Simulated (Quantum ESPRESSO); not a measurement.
# KMgF3 (Pm-3m): zone-centre phonons

Aim: the zone-centre modes of KMgF3 (Pm-3m).

Program: Quantum ESPRESSO 7.5. Level of theory: DFT PBEsol, scalar-relativistic, plane waves, GBRV ultrasoft pseudopotentials. Results are calculated unless marked as measured.

### 1. Starting point

It takes space group Pm-3m (No. 221, cubic). Conventional cell: a = 3.986 Å, b = 3.986 Å, c = 3.986 Å, α = 90.00°, β = 90.00°, γ = 90.00°. K has 12 F at 2.82 Å nearest. Nearest to Mg lie 6 F at 1.99 Å. Nearest to F lie 2 Mg at 1.99 Å and 4 K at 2.82 Å. Farther neighbours and most contacts between anions are not listed.

### 2. A first look

Before anything dear is run, a loose run with smearing shows whether this is a metal and how far the cell is from rest.

File probe.in:

```
&CONTROL
  calculation = 'scf'
  prefix      = 'x'
  outdir      = './tmp'
  pseudo_dir  = './pseudo'
  tprnfor     = .true.
  tstress     = .true.
  verbosity   = 'high'
/
&SYSTEM
  ibrav       = 1
  celldm(1)   = 7.53225936
  nat         = 5
  ntyp        = 3
  ecutwfc     = 55.0
  ecutrho     = 440.0
  occupations = 'smearing'
  smearing    = 'gaussian'
  degauss     = 0.01
/
&ELECTRONS
  conv_thr         = 1.0d-07
  mixing_beta      = 0.7
  electron_maxstep = 100
/
ATOMIC_SPECIES
 K      39.0983  K.upf
 Mg     24.3050  Mg.upf
 F      18.9984  F.upf
ATOMIC_POSITIONS crystal
 K      0.500000000   0.500000000   0.500000000
 Mg     0.000000000   0.000000000   0.000000000
 F      0.500000000   0.000000000   0.000000000
 F      0.000000000   0.500000000   0.000000000
 F      0.000000000   0.000000000   0.500000000
K_POINTS automatic
 4 4 4 0 0 0
```

Command:

```console
> OMP_NUM_THREADS=1 mpirun -n 4 pw.x -nk 4 -in probe.in > probe.out
```

The program printed:

```text
[banners, grids, parts of the stress and lines that vanish by symmetry left out]
Program PWSCF v.7.5
     bravais-lattice index     =            1
     lattice parameter (alat)  =       7.5323  a.u.
[...]
kinetic-energy cutoff     =      55.0000  Ry
     charge density cutoff     =     440.0000  Ry
     scf convergence threshold =      1.0E-07
[...]
Exchange-correlation= SLA  PW   PSX  PSC
                           (   1   4  10   8   0   0   0)
[...]
48 Sym. Ops., with inversion, found
[...]
(     0          1          0      )
                  (     0          0          1      )
[...]
(  0.0000000  1.0000000  0.0000000 )
                  (  0.0000000  0.0000000  1.0000000 )
[...]
(     0         -1          0      )
                  (     0          0          1      )
[...]
( -1.0000000  0.0000000  0.0000000 )
                  (  0.0000000  1.0000000  0.0000000 )
[...]
number of k points=    10  Gaussian smearing, width (Ry)=  0.0100
[...]
End of self-consistent calculation
[...]
the Fermi energy is     6.9805 ev
!    total energy              =    -328.31585173 Ry
[...]
convergence has been achieved in   6 iterations
[...]
atom    1 type  1   force =     0.00000000    0.00000000    0.00000000
     atom    2 type  2   force =     0.00000000    0.00000000    0.00000000
     atom    3 type  3   force =     0.00000000    0.00000000    0.00000000
     atom    4 type  3   force =     0.00000000    0.00000000    0.00000000
     atom    5 type  3   force =     0.00000000    0.00000000    0.00000000
[...]
Total force =     0.000000     Total SCF correction =     0.000000
[...]
total   stress  (Ry/bohr**3)                   (kbar)     P=        3.12
[...]
XML data file, charge density, pseudopotentials, collected wavefunctions

   JOB DONE.
```

Run time: 8.1 s. Hardware: 4 MPI ranks of Arm Neoverse V1, shared host.

Numbers from this step:

| Property | Result |
| --- | --- |
| volume per atom | 12.67 Å³ |
| pressure | 0.312 GPa |
| gap on the k-mesh | 7.132 eV |

A gap of 7.1 eV opens on this mesh, so the crystal is taken as an insulator; the start stands at 0.31 GPa.

### 3. Relaxing the cell and atoms

The relaxation runs at a cutoff a fifth above that of the response, since stress converges more slowly with the basis than frequencies do. Forces and stress are brought to rest with tight thresholds.

File relax.in:

```
&CONTROL
  calculation   = 'vc-relax'
  prefix        = 'x'
  outdir        = './tmp'
  pseudo_dir    = './pseudo'
  tprnfor       = .true.
  tstress       = .true.
  forc_conv_thr = 2.0d-05
  etot_conv_thr = 1.0d-07
  nstep         = 40
/
&SYSTEM
  ibrav       = 1
  celldm(1)   = 7.53225936
  nat         = 5
  ntyp        = 3
  ecutwfc     = 66
  ecutrho     = 528.0
  occupations = 'fixed'
  nbnd        = 22
/
&ELECTRONS
  conv_thr         = 1.0d-11
  mixing_beta      = 0.7
  electron_maxstep = 100
/
&IONS
/
&CELL
  press_conv_thr = 0.2
/
ATOMIC_SPECIES
 K      39.0983  K.upf
 Mg     24.3050  Mg.upf
 F      18.9984  F.upf
ATOMIC_POSITIONS crystal
 K      0.500000000   0.500000000   0.500000000
 Mg     0.000000000   0.000000000   0.000000000
 F      0.500000000   0.000000000   0.000000000
 F      0.000000000   0.500000000   0.000000000
 F      0.000000000   0.000000000   0.500000000
K_POINTS automatic
 6 6 6 0 0 0
```

Command:

```console
> OMP_NUM_THREADS=1 mpirun -n 4 pw.x -nk 4 -in relax.in > relax.out
```

The program printed:

```text
[banners, grids, parts of the stress and lines that vanish by symmetry left out]
[banner, memory and clock lines left out]
Program PWSCF v.7.5

[...]
kinetic-energy cutoff     =      66.0000  Ry
     charge density cutoff     =     528.0000  Ry
     scf convergence threshold =      1.0E-11
[...]
energy convergence thresh.=      1.0E-07
     force convergence thresh. =      2.0E-05
     press convergence thresh. =      2.0E-01
     Exchange-correlation= SLA  PW   PSX  PSC
                           (   1   4  10   8   0   0   0)
[...]
48 Sym. Ops., with inversion, found
[...]
number of k points=    20
[...]
End of self-consistent calculation
[...]
highest occupied, lowest unoccupied level (ev):     2.6713    9.8033
!    total energy              =    -328.31642908 Ry
[...]
convergence has been achieved in  10 iterations
[...]
atom    1 type  1   force =     0.00000000    0.00000000    0.00000000
     atom    2 type  2   force =     0.00000000    0.00000000    0.00000000
     atom    3 type  3   force =     0.00000000    0.00000000    0.00000000
     atom    4 type  3   force =     0.00000000    0.00000000    0.00000000
     atom    5 type  3   force =     0.00000000    0.00000000    0.00000000
     Total force =     0.000000     Total SCF correction =     0.000000
[...]
total   stress  (Ry/bohr**3)                   (kbar)     P=        1.96
[...]
number of bfgs steps    =   0
[...]
CELL_PARAMETERS (alat=  7.53225936)
[...]
ATOMIC_POSITIONS (crystal)
K                0.5000000000        0.5000000000        0.5000000000
Mg               0.0000000000        0.0000000000        0.0000000000
F                0.5000000000        0.0000000000        0.0000000000
F                0.0000000000        0.5000000000        0.0000000000
[...]
New effective cutoffs (rho, wfc):  527.10   65.94
[...]
End of self-consistent calculation
[...]
highest occupied, lowest unoccupied level (ev):     2.6619    9.7866
!    total energy              =    -328.31643372 Ry
[...]
convergence has been achieved in   5 iterations
[...]
atom    1 type  1   force =     0.00000000    0.00000000    0.00000000
     atom    2 type  2   force =     0.00000000    0.00000000    0.00000000
     atom    3 type  3   force =     0.00000000    0.00000000    0.00000000
     atom    4 type  3   force =     0.00000000    0.00000000    0.00000000
     atom    5 type  3   force =     0.00000000    0.00000000    0.00000000
     Total force =     0.000000     Total SCF correction =     0.000000
[...]
total   stress  (Ry/bohr**3)                   (kbar)     P=        1.23
[...]
number of bfgs steps    =   1
[...]
CELL_PARAMETERS (alat=  7.53225936)
[...]
ATOMIC_POSITIONS (crystal)
[...]
New effective cutoffs (rho, wfc):  526.71   65.90
[...]
End of self-consistent calculation
[...]
highest occupied, lowest unoccupied level (ev):     2.6517    9.7683
!    total energy              =    -328.31643638 Ry
[...]
convergence has been achieved in   7 iterations
[...]
atom    1 type  1   force =     0.00000000    0.00000000    0.00000000
     atom    2 type  2   force =     0.00000000    0.00000000    0.00000000
     atom    3 type  3   force =     0.00000000    0.00000000    0.00000000
     atom    4 type  3   force =     0.00000000    0.00000000    0.00000000
[...]
Total force =     0.000000     Total SCF correction =     0.000000
[...]
total   stress  (Ry/bohr**3)                   (kbar)     P=        0.43
[...]
number of bfgs steps    =   2
[...]
CELL_PARAMETERS (alat=  7.53225936)
[...]
ATOMIC_POSITIONS (crystal)
[...]
New effective cutoffs (rho, wfc):  526.50   65.87
[...]
End of self-consistent calculation
[...]
highest occupied, lowest unoccupied level (ev):     2.6461    9.7584
!    total energy              =    -328.31643674 Ry
[...]
convergence has been achieved in   6 iterations
[...]
Total force =     0.000000     Total SCF correction =     0.000000
[...]
total   stress  (Ry/bohr**3)                   (kbar)     P=       -0.00
[...]
number of bfgs steps    =   3
[...]
small trust_radius: resetting bfgs history
[...]
CELL_PARAMETERS (alat=  7.53225936)
[...]
ATOMIC_POSITIONS (crystal)
[...]
New effective cutoffs (rho, wfc):  526.50   65.87
[...]
End of self-consistent calculation
[...]
highest occupied, lowest unoccupied level (ev):     2.6461    9.7584
!    total energy              =    -328.31643674 Ry
[...]
convergence has been achieved in   1 iterations
[...]
atom    3 type  3   force =     0.00000000    0.00000000    0.00000000
     atom    4 type  3   force =     0.00000000    0.00000000    0.00000000
     atom    5 type  3   force =     0.00000000    0.00000000    0.00000000
     Total force =     0.000000     Total SCF correction =     0.000000
[...]
total   stress  (Ry/bohr**3)                   (kbar)     P=       -0.00
[...]
bfgs converged in   5 scf cycles and   4 bfgs steps
[...]
End of BFGS Geometry Optimization
     Final enthalpy           =    -328.3164367441 Ry
     File ./tmp/x.bfgs deleted, as requested
[...]
CELL_PARAMETERS (alat=  7.53225936)
[...]
ATOMIC_POSITIONS (crystal)
[...]
F                0.0000000000        0.5000000000        0.0000000000
F                0.0000000000        0.0000000000        0.5000000000
[...]
Final scf calculation at the relaxed structure.
[...]
kinetic-energy cutoff     =      66.0000  Ry
     charge density cutoff     =     528.0000  Ry
     scf convergence threshold =      1.0E-13
[...]
press convergence thresh. =      2.0E-01
     Exchange-correlation= SLA  PW   PSX  PSC
                           (   1   4  10   8   0   0   0)
[...]
48 Sym. Ops., with inversion, found
[...]
number of k points=    20
[...]
End of self-consistent calculation
[...]
highest occupied, lowest unoccupied level (ev):     2.6461    9.7584
!    total energy              =    -328.31644258 Ry
[...]
convergence has been achieved in  13 iterations
[...]
atom    1 type  1   force =     0.00000000    0.00000000    0.00000000
     atom    2 type  2   force =     0.00000000    0.00000000    0.00000000
     atom    3 type  3   force =     0.00000000    0.00000000    0.00000000
     atom    4 type  3   force =     0.00000000    0.00000000    0.00000000
     atom    5 type  3   force =     0.00000000    0.00000000    0.00000000
     Total force =     0.000000     Total SCF correction =     0.000000
[...]
total   stress  (Ry/bohr**3)                   (kbar)     P=       -0.00
[...]
XML data file, charge density, pseudopotentials, collected wavefunctions
```

The job ended after 68 s (4 MPI ranks).

Little changed from the start: no atom moved by 0.005 Å and no cell edge by 0.1 %.

The last row of the table of steps is pw.x's closing run on a basis chosen anew for the final cell, so its energy can jump.

This step gave:

| Item | Value |
| --- | --- |
| volume per atom | 12.70 Å³ |
| pressure | 0 GPa |
| gap on the k-mesh | 7.112 eV |

The volume changes by +0.3 % from the cell with which this run began.

### 4. Self-consistent run for the response

Perturbation theory inherits every error of the wavefunctions, so the threshold is set near the limit of the arithmetic. With a gap, occupations are fixed, which also allows the response to an electric field.

File scf.in:

```
&CONTROL
  calculation = 'scf'
  prefix      = 'x'
  outdir      = './tmp'
  pseudo_dir  = './pseudo'
  tprnfor     = .true.
  tstress     = .true.
/
&SYSTEM
  ibrav       = 1
  celldm(1)   = 7.53902008
  nat         = 5
  ntyp        = 3
  ecutwfc     = 55.0
  ecutrho     = 440.0
  occupations = 'fixed'
  nbnd        = 22
/
&ELECTRONS
  conv_thr         = 1.0d-12
  mixing_beta      = 0.7
  electron_maxstep = 100
/
ATOMIC_SPECIES
 K      39.0983  K.upf
 Mg     24.3050  Mg.upf
 F      18.9984  F.upf
ATOMIC_POSITIONS crystal
 K      0.500000000   0.500000000   0.500000000
 Mg     0.000000000   0.000000000   0.000000000
 F      0.500000000   0.000000000   0.000000000
 F      0.000000000   0.500000000   0.000000000
 F      0.000000000   0.000000000   0.500000000
K_POINTS automatic
 8 8 8 0 0 0
```

Command:

```console
> OMP_NUM_THREADS=1 mpirun -n 4 pw.x -nk 4 -in scf.in > scf.out
```

The program printed:

```text
[banners, grids, parts of the stress and lines that vanish by symmetry left out]
[banner, memory and clock lines left out]
Program PWSCF v.7.5

[...]
kinetic-energy cutoff     =      55.0000  Ry
     charge density cutoff     =     440.0000  Ry
     scf convergence threshold =      1.0E-12
[...]
Exchange-correlation= SLA  PW   PSX  PSC
                           (   1   4  10   8   0   0   0)
[...]
48 Sym. Ops., with inversion, found
[...]
number of k points=    35
[...]
End of self-consistent calculation
[...]
highest occupied, lowest unoccupied level (ev):     2.6463    9.7587
!    total energy              =    -328.31587036 Ry
[...]
convergence has been achieved in  11 iterations
[...]
atom    1 type  1   force =     0.00000000    0.00000000    0.00000000
     atom    2 type  2   force =     0.00000000    0.00000000    0.00000000
     atom    3 type  3   force =     0.00000000    0.00000000    0.00000000
     atom    4 type  3   force =     0.00000000    0.00000000    0.00000000
     atom    5 type  3   force =     0.00000000    0.00000000    0.00000000
     Total force =     0.000000     Total SCF correction =     0.000000
[...]
total   stress  (Ry/bohr**3)                   (kbar)     P=        0.58
[...]
XML data file, charge density, pseudopotentials, collected wavefunctions
```

Elapsed: 20 s, on 4 MPI ranks.

Numbers from this step:

```
pressure : 0.05800 GPa
```

The cell stands at 0.058 GPa, close enough for phonons.

(Part 1 of 5 ends here.)

[Host names and launcher messages were left out of these logs when they were recorded.]

[Logs are printed without paths, hosts, clocks, repeated set-up lines and the standing remarks that a program may print on its own settings, such as how far it seeks lower states.]

[Hosts, paths, dates, database ids (printed as entryN), source tags and the programs' standing remarks are cut or masked in the printed files.]
